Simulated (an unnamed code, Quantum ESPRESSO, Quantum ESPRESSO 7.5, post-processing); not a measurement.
**Gate doping of 1T-CdF2, 1 layer**

Wanted: induced charge and band edges of 1T-CdF2, 1 layer beside a charged plate.

Calculated with Quantum ESPRESSO 7.5; plane-wave DFT, PBE, GBRV ultrasoft pseudopotentials (geometry by the unnamed code with PAW datasets; geometry under PBE).

Most raw output is cut from this account.

### Step 1. Starting point

The cell holds 3 atoms: 2 F and 1 Cd. Its edges and angles: a = 2.723 Å, b = 2.723 Å, c = 24.334 Å, α = 90.0°, β = 90.0°, γ = 120.0°. It derives from CdF2. Vacuum lies along c.

This sheet is a model structure: its symmetry is held, and its stability is not tested here.

### Step 2. Geometry from the unnamed code

A relaxation in the unnamed code fixes the structure of this slab for the runs on it.

Input file input.yaml:

```yaml
crystal:
  lattice:
    - [2.723288, 0.0, 0.0]
    - [-1.361644, 2.3584365898, 0.0]
    - [0.0, 0.0, 24.3338078953]
  atoms:
    - { symbol: F, position: [0.6666666667, 0.3333333333, 0.4520459785] }
    - { symbol: Cd, position: [0.0, 0.0, 0.5] }
    - { symbol: F, position: [0.3333333333, 0.6666666667, 0.5479540215] }
kpoints:
  mp_grid: { grid: [12, 12, 1] }
hamiltonian:
  xc: pbe
scf:
  occupations: { method: fermi_dirac, width: 0.05 }
  convergence: { dr2_threshold: 1.0e-08 }
efield:
  axis: 3
  dipole_correction: true
  ramp_position: 0.97
  ramp_width: 0.04
relax:
  f_tol: 0.01
  cell: { fix: [c, alpha, beta] }
output:
  write_potential: true
  write_density: true
  volumetric_format: npy
```

Launch:

```bash
dft run input.yaml --threads 4 --pin off --max-ram 8192MiB --backend cpu --events-out ev --progress --plain --runs-dir out
```

Run time: 26 s. Hardware: 4 threads of Arm Neoverse V2, shared host; peak memory 0.54 GiB; 95 s of CPU time.

The steps of the relaxation:

```csv
step,energy less that of the first step (eV),largest force component (eV/Å),pressure (GPa),volume (Å³)
1,0.0000,7.1654,22.42,156.29
2,-2.8111,2.3159,9.13,172.26
3,-3.6599,0.7756,3.88,188.97
4,-3.9519,0.1056,0.44,206.15
5,-3.9607,0.0057,-0.44,211.14
6,-3.9614,0.0038,-0.34,210.51
7*,-4.3931,0.0267,2.20,210.51
8,-4.6474,0.0462,1.44,227.16
9,-4.7707,0.0141,0.36,245.90
10,-4.7693,0.0098,-0.11,253.52
11,-4.7716,0.0061,-0.06,252.28
12*,-4.8839,0.0019,0.44,252.28
13,-4.9002,0.0211,0.18,259.28
14,-4.9001,0.0382,0.05,265.59
15,-4.9006,0.0044,0.00,265.40
16*,-4.9120,0.0033,0.02,265.40
```

Relaxation steps marked * repeat the geometry before them on a plane-wave basis chosen anew for their cell, so energy and pressure can jump there.

Forces are held to the 6 operations that the run works with; a distortion that breaks them can't arise in this run.

```csv
cell as run,before,after,change
a (Å),2.723,3.549,+30.3 %
b (Å),2.723,3.549,+30.3 %
```

The atoms that moved most (Å, along periodic axes as changes of fractional coordinates times the final cell, across vacuum about the mean position):

```csv
atom,dx,dy,dz,length
F1,0.000,0.000,0.169,0.169
F3,0.000,0.000,-0.169,0.169
```

Final coordinates:

```xyz
3
Lattice="3.5488 0.0000 0.0000 -1.7744 3.0734 0.0000 0.0000 0.0000 24.3338" Properties=species:S:1:pos:R:3
F     1.7744    1.0245   11.1693
Cd    0.0000    0.0000   12.1669
F     0.0000    2.0489   13.1645
```

Numbers from this step:

```
free energy                                                      : -9871.9562 eV
Fermi energy                                                     : -4.546 eV
gap by band count                                                : 3.873 eV
symmetry operations                                              : 6
dipole along the normal                                          : -9.11e-6 e·Å
vacuum level at the upper face over a Fermi level inside the gap : 6.780 eV
vacuum level at the lower face over a Fermi level inside the gap : 6.780 eV
```

### Step 3. Self-consistent run: neutral sheet, no gate

The neutral sheet is the reference for densities and bands.

Level of this step: plane-wave DFT, PBE, GBRV ultrasoft pseudopotentials (Quantum ESPRESSO 7.5).

Input file g0.in:

```
&control
  prefix = 'g0'
  outdir = './out'
  pseudo_dir = './pseudo'
  calculation = 'scf'
  tprnfor = .true.
  tefield = .true.
  dipfield = .true.
/
&system
  ibrav = 0
  nat = 3
  ntyp = 2
  ecutwfc = 40
  ecutrho = 200
  occupations = 'smearing'
  smearing = 'fd'
  degauss = 0.004
  edir = 3
  emaxpos = 0.226352
  eopreg = 0.01
  eamp = 0.0
  nbnd = 19
/
&electrons
  conv_thr = 1e-07
  mixing_beta = 0.4
  electron_maxstep = 120
  mixing_mode = 'local-TF'
/
ATOMIC_SPECIES
  F   18.9984  f_pbe_v1.4.uspp.F.UPF
  Cd  112.4140  cd_pbe_v1.uspp.F.UPF
CELL_PARAMETERS angstrom
  3.54880963174863 0.00000000000000 0.00000000000000
  -1.77440481587431 3.07335929428921 0.00000000000000
  0.00000000000000 0.00000000000000 24.33380789530000
ATOMIC_POSITIONS crystal
  F   0.666666666667 0.333333333333 0.459002543664
  Cd  -0.000000000000 -0.000000000000 0.499999418800
  F   0.333333333333 0.666666666667 0.540998037536
K_POINTS automatic
  12 12 1 0 0 0
```

Launch:

```bash
OMP_NUM_THREADS=1 mpirun -n 4 pw.x -nk 4 -in g0.in > g0.out
```

This step gave:

| Quantity | Value |
| --- | --- |
| free energy | -2885.8233 eV |
| Fermi energy | -4.945 eV |
| dipole along the normal | 8.33e-5 e·Å |
| valence top, on the run's zero | -6.793 eV |
| conduction bottom, on the run's zero | -2.977 eV |
| gap by band count | 3.816 eV |

The run needed 16 iterations to bring the estimated error under 1e-07 Ry.

### Step 4. Density by pp.x

The density shows how far the electrons spill into the vacuum.

Input file g0.rho.in:

```
&inputpp
  prefix = 'g0'
  outdir = './out'
  filplot = 'g0.rho.dat'
  plot_num = 0
/
```

Launch:

```bash
OMP_NUM_THREADS=1 mpirun -n 4 pp.x -in g0.rho.in > g0.rho.out
```

This step gave:

| Property | Result |
| --- | --- |
| electrons by integration | 26.00 e |

The valence density, planar mean oscillates, so the rows of the table below give means over windows of 1 Å about each position, cut where the curve ends. Its maxima inside the range that stand out by 2 % of the span (Å: e/Å³): 11.2: 0.882, 11.9: 0.919, 12.4: 0.919, 13.2: 0.882. Its minima: 11.6: 0.701, 12.2: 0.894, 12.7: 0.701.

Mean over planes. The valence density, planar mean by z; means over each step:

```csv
z (Å),"valence density, planar mean (e/Å³)"
8,2.0e-5
9,6.8e-4
10,0.0315
11,0.608
12,0.853
13,0.766
14,0.123
15,0.00233
16,6.3e-5
```

Valence density in the ca plane at fractional y = 0.333, with atoms of F within 0.2 Å of it. It is the smooth field of the valence electrons, not physical close to the nuclei.

Values in units of 1e0 e/Å³, 5 rows by 16 columns, each cell a mean:
```
0.0 0.0 0.0 0.0 0.0 0.0 0.0 1.2 0.5 0.1 0.0 0.0 0.0 0.0 0.0 0.0
0.0 0.0 0.0 0.0 0.0 0.0 0.1 6.5 2.0 0.0 0.0 0.0 0.0 0.0 0.0 0.0
0.0 0.0 0.0 0.0 0.0 0.0 0.0 1.3 0.5 0.1 0.0 0.0 0.0 0.0 0.0 0.0
0.0 0.0 0.0 0.0 0.0 0.0 0.0 0.1 0.3 0.2 0.1 0.0 0.0 0.0 0.0 0.0
0.0 0.0 0.0 0.0 0.0 0.0 0.0 0.1 0.3 0.3 0.1 0.0 0.0 0.0 0.0 0.0
```
Columns run along c (16.0 Å, from fractional 0.15 to 0.81 of the cell), rows up along a (3.5 Å). Atoms in or near the plane, at fractional coordinates: F at (0.46, 0.67).

### Step 5. Potential by pp.x

The neutral sheet's potential is written as the reference.

Input file g0.pot.in:

```
&inputpp
  prefix = 'g0'
  outdir = './out'
  filplot = 'g0.pot.dat'
  plot_num = 11
/
```

Launch:

```bash
OMP_NUM_THREADS=1 mpirun -n 4 pp.x -in g0.pot.in > g0.pot.out
```

### Step 6. Band structure: neutral sheet, no gate

The density is frozen and the levels are solved along a path.

g0.bands.in is the input of step 3 with these lines changed:

```diff
@@ -1,7 +1,6 @@
 &control
-  prefix = 'g0'
+  prefix = 'g0.bands'
   outdir = './out'
   pseudo_dir = './pseudo'
-  calculation = 'scf'
-  tprnfor = .true.
+  calculation = 'bands'
   tefield = .true.
@@ -41,3 +40,7 @@
   F   0.333333333333 0.666666666667 0.540998037536
-K_POINTS automatic
-  12 12 1 0 0 0
+K_POINTS crystal_b
+4
+  0.0000000000 0.0000000000 0.0000000000 14
+  0.5000000000 0.0000000000 0.0000000000 14
+  0.3333333333 0.3333333333 0.0000000000 14
+  0.0000000000 0.0000000000 0.0000000000 1
```

Launch:

```bash
cp -r out/g0.save out/g0.bands.save
cp out/g0.xml out/g0.bands.xml
OMP_NUM_THREADS=1 mpirun -n 4 pw.x -nk 4 -in g0.bands.in > g0.bands.out
```

Band numbers count within the set of bands kept for display. The electronic bands at the labelled points (eV, zero at the highest filled level of the SCF mesh; v1 is the highest filled band, c1 the lowest empty one):

```csv
point,v4,v3,v2,v1,c1
Γ,-1.19,-0.84,0.00,0.00,3.82
halfway,-1.41,-0.73,-0.49,-0.06,5.30
M,-1.91,-1.04,-0.31,-0.02,7.34
halfway,-1.79,-1.16,-0.30,-0.17,7.52
K,-1.76,-1.50,-0.28,-0.28,7.76
halfway,-1.40,-0.79,-0.45,-0.16,5.70
Γ,-1.19,-0.84,0.00,0.00,3.82
```

Along this path the valence top lies at Γ and the conduction bottom at Γ. The valence levels at Γ and M lie only 0.02 eV apart, so strain, functional or spin-orbit coupling can change their order.

### Step 7. Self-consistent run: charge 0.0128 e against a gate

gate = .true. adds a charged plate at zgate that balances tot_charge; a barrier (block_1 to block_2, block_height) keeps the electrons off it, and dipfield leaves the far side free of field. Negative tot_charge adds electrons. The total energies that the log prints beside a gate are not used here.

g1.in is the input of step 3 with these lines changed:

```diff
@@ -1,3 +1,3 @@
 &control
-  prefix = 'g0'
+  prefix = 'g1'
   outdir = './out'
@@ -8,2 +8,3 @@
   dipfield = .true.
+  gate = .true.
 /
@@ -22,2 +23,8 @@
   eamp = 0.0
+  zgate = 0.238352
+  block = .true.
+  block_1 = 0.156161
+  block_2 = 0.320542
+  block_height = 2.0
+  tot_charge = 0.0128
   nbnd = 19
@@ -29,2 +36,3 @@
   mixing_mode = 'local-TF'
+  startingpot = 'file'
 /
```

Launch:

```bash
cp -r out/g0.save out/g1.save
OMP_NUM_THREADS=1 mpirun -n 4 pw.x -nk 4 -in g1.in > g1.out
```

This step gave:

```
Fermi energy : -6.707 eV
```

Routines nest. By routine:

```csv
routine,calls
PWSCF,1
electrons,1
c_bands,12
cegterg,60
h_psi,332
fftw,7720
vloc_psi,332
mix_rho,12
sum_band,12
ffts,1378
sum_band:loo,12
v_of_rho,13
newd,13
addusdens,12
```

The run needed 12 iterations to bring the estimated error under 1e-07 Ry.

### Step 8. Density by pp.x

Input file g1.rho.in:

```
&inputpp
  prefix = 'g1'
  outdir = './out'
  filplot = 'g1.rho.dat'
  plot_num = 0
/
```

Launch:

```bash
OMP_NUM_THREADS=1 mpirun -n 4 pp.x -in g1.rho.in > g1.rho.out
```

This step gave:

| Item | Value |
| --- | --- |
| electrons by integration | 25.99 e |

The density integrates to 25.987 electrons, as the 25.99 of the input ask.

### Step 9. Electrostatic potential

The potential should show the barrier, the kink at the plate, the step of the dipole correction and a flat far side.

Input file g1.pot.in:

```
&inputpp
  prefix = 'g1'
  outdir = './out'
  filplot = 'g1.pot.dat'
  plot_num = 11
/
```

Launch:

```bash
OMP_NUM_THREADS=1 mpirun -n 4 pp.x -in g1.pot.in > g1.pot.out
```

Electrostatic potential energy of an electron, with the sawtooth; zero at the Fermi level. Table of potential energy, planar mean by z:

```csv
z (Å),"potential energy, planar mean (eV)"
0.0,8.57
0.5,8.57
1.0,8.57
1.5,8.57
2.0,8.57
2.5,8.57
3.0,8.57
3.5,8.57
4.0,30.2
4.5,35.8
5.0,35.8
5.5,35.8
6.0,36.8
6.5,36.7
7.0,36.6
7.5,36.5
8.0,9.20
8.5,9.09
9.0,8.98
9.5,8.85
10.0,8.57
10.5,7.24
11.0,0.387
11.5,-3.18
12.0,-4.97
12.5,-4.13
13.0,-2.92
13.5,3.11
14.0,7.81
14.5,8.45
15.0,8.55
15.5,8.56
16.0,8.57
16.5,8.57
17.0,8.57
17.5,8.57
18.0,8.57
18.5,8.57
19.0,8.57
19.5,8.57
20.0,8.57
20.5,8.57
21.0,8.57
21.5,8.57
22.0,8.57
22.5,8.57
23.0,8.57
23.5,8.57
24.0,8.57
```

### Step 10. Induced charge

The planar mean oscillates, so the rows of the table below give means over windows of 1 Å about each position, cut where the curve ends. Its maxima inside the range that stand out by 2 % of the span (Å: e/Å³): 10.9: -4.2e-4, 11.9: -3.6e-5, 12.8: 6.0e-5. Its minima: 10.6: -6.6e-4, 11.3: -7.5e-4, 12.4: -1.4e-4, 13.2: -3.1e-4.

The planar mean by z; means over each step:

z (Å), planar mean (e/Å³) and a bar from the least value:
```
        6    0.00000 ##############################
        7    0.00000 ##############################
        8    0.00000 ##############################
        9   -0.00004 ############################
       10   -0.00033 #############
       11   -0.00059 
       12   -0.00011 ########################
       13   -0.00009 #########################
       14   -0.00001 #############################
       15    0.00000 ##############################
       16    0.00000 ##############################
```

Running integral, electrons below z against z:

```csv
z (Å),"running integral, electrons below z (e/Å²)"
6,-6.3e-9
7,-1.4e-7
8,-2.1e-6
9,-1.6e-5
10,-1.6e-4
11,-6.8e-4
12,-0.00103
13,-0.00108
14,-0.00117
15,-0.00117
16,-0.00117
17,-0.00117
18,-0.00117
19,-0.00117
20,-0.00117
21,-0.00117
22,-0.00117
23,-0.00117
24,-0.00117
```

### Step 11. Self-consistent run: charge 0.0385 e against a gate

g2.in is the input of step 7 with these lines changed:

```diff
@@ -1,3 +1,3 @@
 &control
-  prefix = 'g1'
+  prefix = 'g2'
   outdir = './out'
@@ -28,3 +28,3 @@
   block_height = 2.0
-  tot_charge = 0.0128
+  tot_charge = 0.0385
   nbnd = 19
```

Launch:

```bash
cp -r out/g1.save out/g2.save
OMP_NUM_THREADS=1 mpirun -n 4 pw.x -nk 4 -in g2.in > g2.out
```

This step gave:

- Fermi energy: -6.979 eV

### Step 12. Valence density

Input file g2.rho.in:

```
&inputpp
  prefix = 'g2'
  outdir = './out'
  filplot = 'g2.rho.dat'
  plot_num = 0
/
```

Launch:

```bash
OMP_NUM_THREADS=1 mpirun -n 4 pp.x -in g2.rho.in > g2.rho.out
```

Numbers from this step:

| Quantity | Value |
| --- | --- |
| electrons by integration | 25.96 e |

### Step 13. Electrostatic potential

The vacuum level is read from the electrostatic potential (plot_num = 11), averaged over planes.

Input file g2.pot.in:

```
&inputpp
  prefix = 'g2'
  outdir = './out'
  filplot = 'g2.pot.dat'
  plot_num = 11
/
```

Launch:

```bash
OMP_NUM_THREADS=1 mpirun -n 4 pp.x -in g2.pot.in > g2.pot.out
```

### Step 14. Bands along a path: charge 0.0385 e against a gate

g2.bands.in is the input of step 6 with these lines changed:

```diff
@@ -1,3 +1,3 @@
 &control
-  prefix = 'g0.bands'
+  prefix = 'g2.bands'
   outdir = './out'
@@ -7,2 +7,3 @@
   dipfield = .true.
+  gate = .true.
 /
@@ -21,2 +22,8 @@
   eamp = 0.0
+  zgate = 0.238352
+  block = .true.
+  block_1 = 0.156161
+  block_2 = 0.320542
+  block_height = 2.0
+  tot_charge = 0.0385
   nbnd = 19
```

Launch:

```bash
cp -r out/g2.save out/g2.bands.save
cp out/g2.xml out/g2.bands.xml
OMP_NUM_THREADS=1 mpirun -n 4 pw.x -nk 4 -in g2.bands.in > g2.bands.out
```

Read from the output:

| Item | Value |
| --- | --- |
| valence top, on the run's zero | -7.111 eV |
| conduction bottom, on the run's zero | -3.235 eV |
| gap by band count | 3.875 eV |

Band numbers count within the set of bands kept for display. Electronic bands along the path, in eV, zero at the Fermi level; v1 is the highest filled band, c1 the lowest empty one:

```csv
point,v4,v3,v2,v1,c1
Γ,-1.32,-0.93,-0.13,-0.13,3.74
halfway,-1.53,-0.85,-0.59,-0.19,5.21
M,-2.04,-1.15,-0.42,-0.15,7.22
halfway,-1.92,-1.28,-0.42,-0.29,7.40
K,-1.88,-1.62,-0.42,-0.37,7.64
halfway,-1.53,-0.91,-0.56,-0.28,5.61
Γ,-1.32,-0.93,-0.13,-0.13,3.74
```

Along this path the valence top lies at Γ and the conduction bottom at Γ. The valence levels at Γ and M lie only 0.02 eV apart, so strain, functional or spin-orbit coupling can change their order.

### Step 15. Induced charge

The planar mean oscillates, so the rows of the table below give means over windows of 1 Å about each position, cut where the curve ends. Its maxima inside the range that stand out by 2 % of the span (Å: e/Å³): 10.9: -0.00132, 12.1: -1.5e-4, 12.8: 1.6e-4. Its minima: 10.6: -0.00199, 11.3: -0.00228, 12.4: -4.2e-4, 13.2: -8.9e-4.

Table of planar mean by z; means over each step:

z (Å), planar mean (e/Å³) and a bar from the least value:
```
        6    0.00000 ##############################
        7    0.00000 ##############################
        8   -0.00001 ##############################
        9   -0.00011 ############################
       10   -0.00098 ##############
       11   -0.00179 
       12   -0.00036 ########################
       13   -0.00027 #########################
       14   -0.00003 ##############################
       15    0.00000 ##############################
       16    0.00000 ##############################
```

Running integral, electrons below z against z:

z (Å), running integral, electrons below z (e/Å²) and a bar from the least value:
```
        7    0.00000 ##############################
        8    0.00000 ##############################
        9   -0.00004 ##############################
       10   -0.00044 ##########################
       11   -0.00203 #############
       12   -0.00311 ####
       13   -0.00326 ##
       14   -0.00353 
       15   -0.00353 
       16   -0.00353 
       17   -0.00353 
       18   -0.00353 
       19   -0.00353 
       20   -0.00353 
       21   -0.00353 
       22   -0.00353 
       23   -0.00353 
       24   -0.00353
```

### Step 16. Ground state: charge 0.0771 e against a gate

g3.in is the input of step 11 with these lines changed:

```diff
@@ -1,3 +1,3 @@
 &control
-  prefix = 'g2'
+  prefix = 'g3'
   outdir = './out'
@@ -28,3 +28,3 @@
   block_height = 2.0
-  tot_charge = 0.0385
+  tot_charge = 0.0771
   nbnd = 19
```

Launch:

```bash
cp -r out/g2.save out/g3.save
OMP_NUM_THREADS=1 mpirun -n 4 pw.x -nk 4 -in g3.in > g3.out
```

This step gave:

```
Fermi energy : -7.341 eV
```

### Step 17. Valence density

Input file g3.rho.in:

```
&inputpp
  prefix = 'g3'
  outdir = './out'
  filplot = 'g3.rho.dat'
  plot_num = 0
/
```

Launch:

```bash
OMP_NUM_THREADS=1 mpirun -n 4 pp.x -in g3.rho.in > g3.rho.out
```

Numbers from this step:

| Quantity | Value |
| --- | --- |
| electrons by integration | 25.92 e |

### Step 18. Potential by pp.x

Input file g3.pot.in:

```
&inputpp
  prefix = 'g3'
  outdir = './out'
  filplot = 'g3.pot.dat'
  plot_num = 11
/
```

Launch:

```bash
OMP_NUM_THREADS=1 mpirun -n 4 pp.x -in g3.pot.in > g3.pot.out
```

Each curve counts from the Fermi level of its own run.

The runs together. Potential energy against z:

```csv
z (Å),1.2×10¹³ holes per cm² (eV),3.5×10¹³ holes per cm² (eV),7.1×10¹³ holes per cm² (eV)
0,8.57,8.58,8.56
1,8.57,8.58,8.56
2,8.57,8.58,8.56
3,8.57,8.58,8.56
4,30.2,30.3,30.2
5,35.8,35.8,35.8
6,36.8,39.0,42.1
7,36.6,38.3,40.9
8,9.20,10.5,12.4
9,8.98,9.84,11.1
10,8.57,9.02,9.64
11,0.387,0.546,0.720
12,-4.97,-4.91,-4.88
13,-2.92,-2.90,-2.91
14,7.81,7.82,7.80
15,8.55,8.56,8.54
16,8.57,8.58,8.56
17,8.57,8.58,8.56
18,8.57,8.58,8.56
19,8.57,8.58,8.56
20,8.57,8.58,8.56
21,8.57,8.58,8.56
22,8.57,8.58,8.56
23,8.57,8.58,8.56
24,8.57,8.58,8.56
```

### Step 19. Bands along a path: charge 0.0771 e against a gate

g3.bands.in is the input of step 14 with these lines changed:

```diff
@@ -1,3 +1,3 @@
 &control
-  prefix = 'g2.bands'
+  prefix = 'g3.bands'
   outdir = './out'
@@ -27,3 +27,3 @@
   block_height = 2.0
-  tot_charge = 0.0385
+  tot_charge = 0.0771
   nbnd = 19
```

Launch:

```bash
cp -r out/g3.save out/g3.bands.save
cp out/g3.xml out/g3.bands.xml
OMP_NUM_THREADS=1 mpirun -n 4 pw.x -nk 4 -in g3.bands.in > g3.bands.out
```

Read from the output:

* valence top, on the run's zero: -7.434 eV
* conduction bottom, on the run's zero: -3.517 eV
* gap by band count: 3.917 eV

Band numbers count within the set of bands kept for display. The electronic bands at the labelled points (eV, zero at the Fermi level; v1 is the highest filled band, c1 the lowest empty one):

```csv
point,v4,v3,v2,v1,c1
Γ,-1.29,-0.85,-0.09,-0.09,3.82
halfway,-1.50,-0.81,-0.52,-0.16,5.27
M,-2.01,-1.11,-0.35,-0.12,7.27
halfway,-1.89,-1.24,-0.36,-0.24,7.45
K,-1.84,-1.56,-0.39,-0.29,7.69
halfway,-1.50,-0.87,-0.50,-0.24,5.67
Γ,-1.29,-0.85,-0.09,-0.09,3.82
```

Along this path the valence top lies at Γ and the conduction bottom at Γ. The valence levels at Γ and M lie only 0.02 eV apart, so strain, functional or spin-orbit coupling can change their order.

[end of part 1 of 2]

[Logs are printed without paths, hosts, clocks, repeated set-up lines and the standing remarks that a program may print on its own settings, such as how far it seeks lower states.]

[Hosts, paths, dates, database ids (printed as entryN), source tags and the programs' standing remarks are cut or masked in the printed files.]

[Maps of the electrostatic potential energy from the unnamed code leave out the sawtooth potential of an applied field or a dipole correction, so their vacuum need not be flat; planar profiles and work functions include it.]
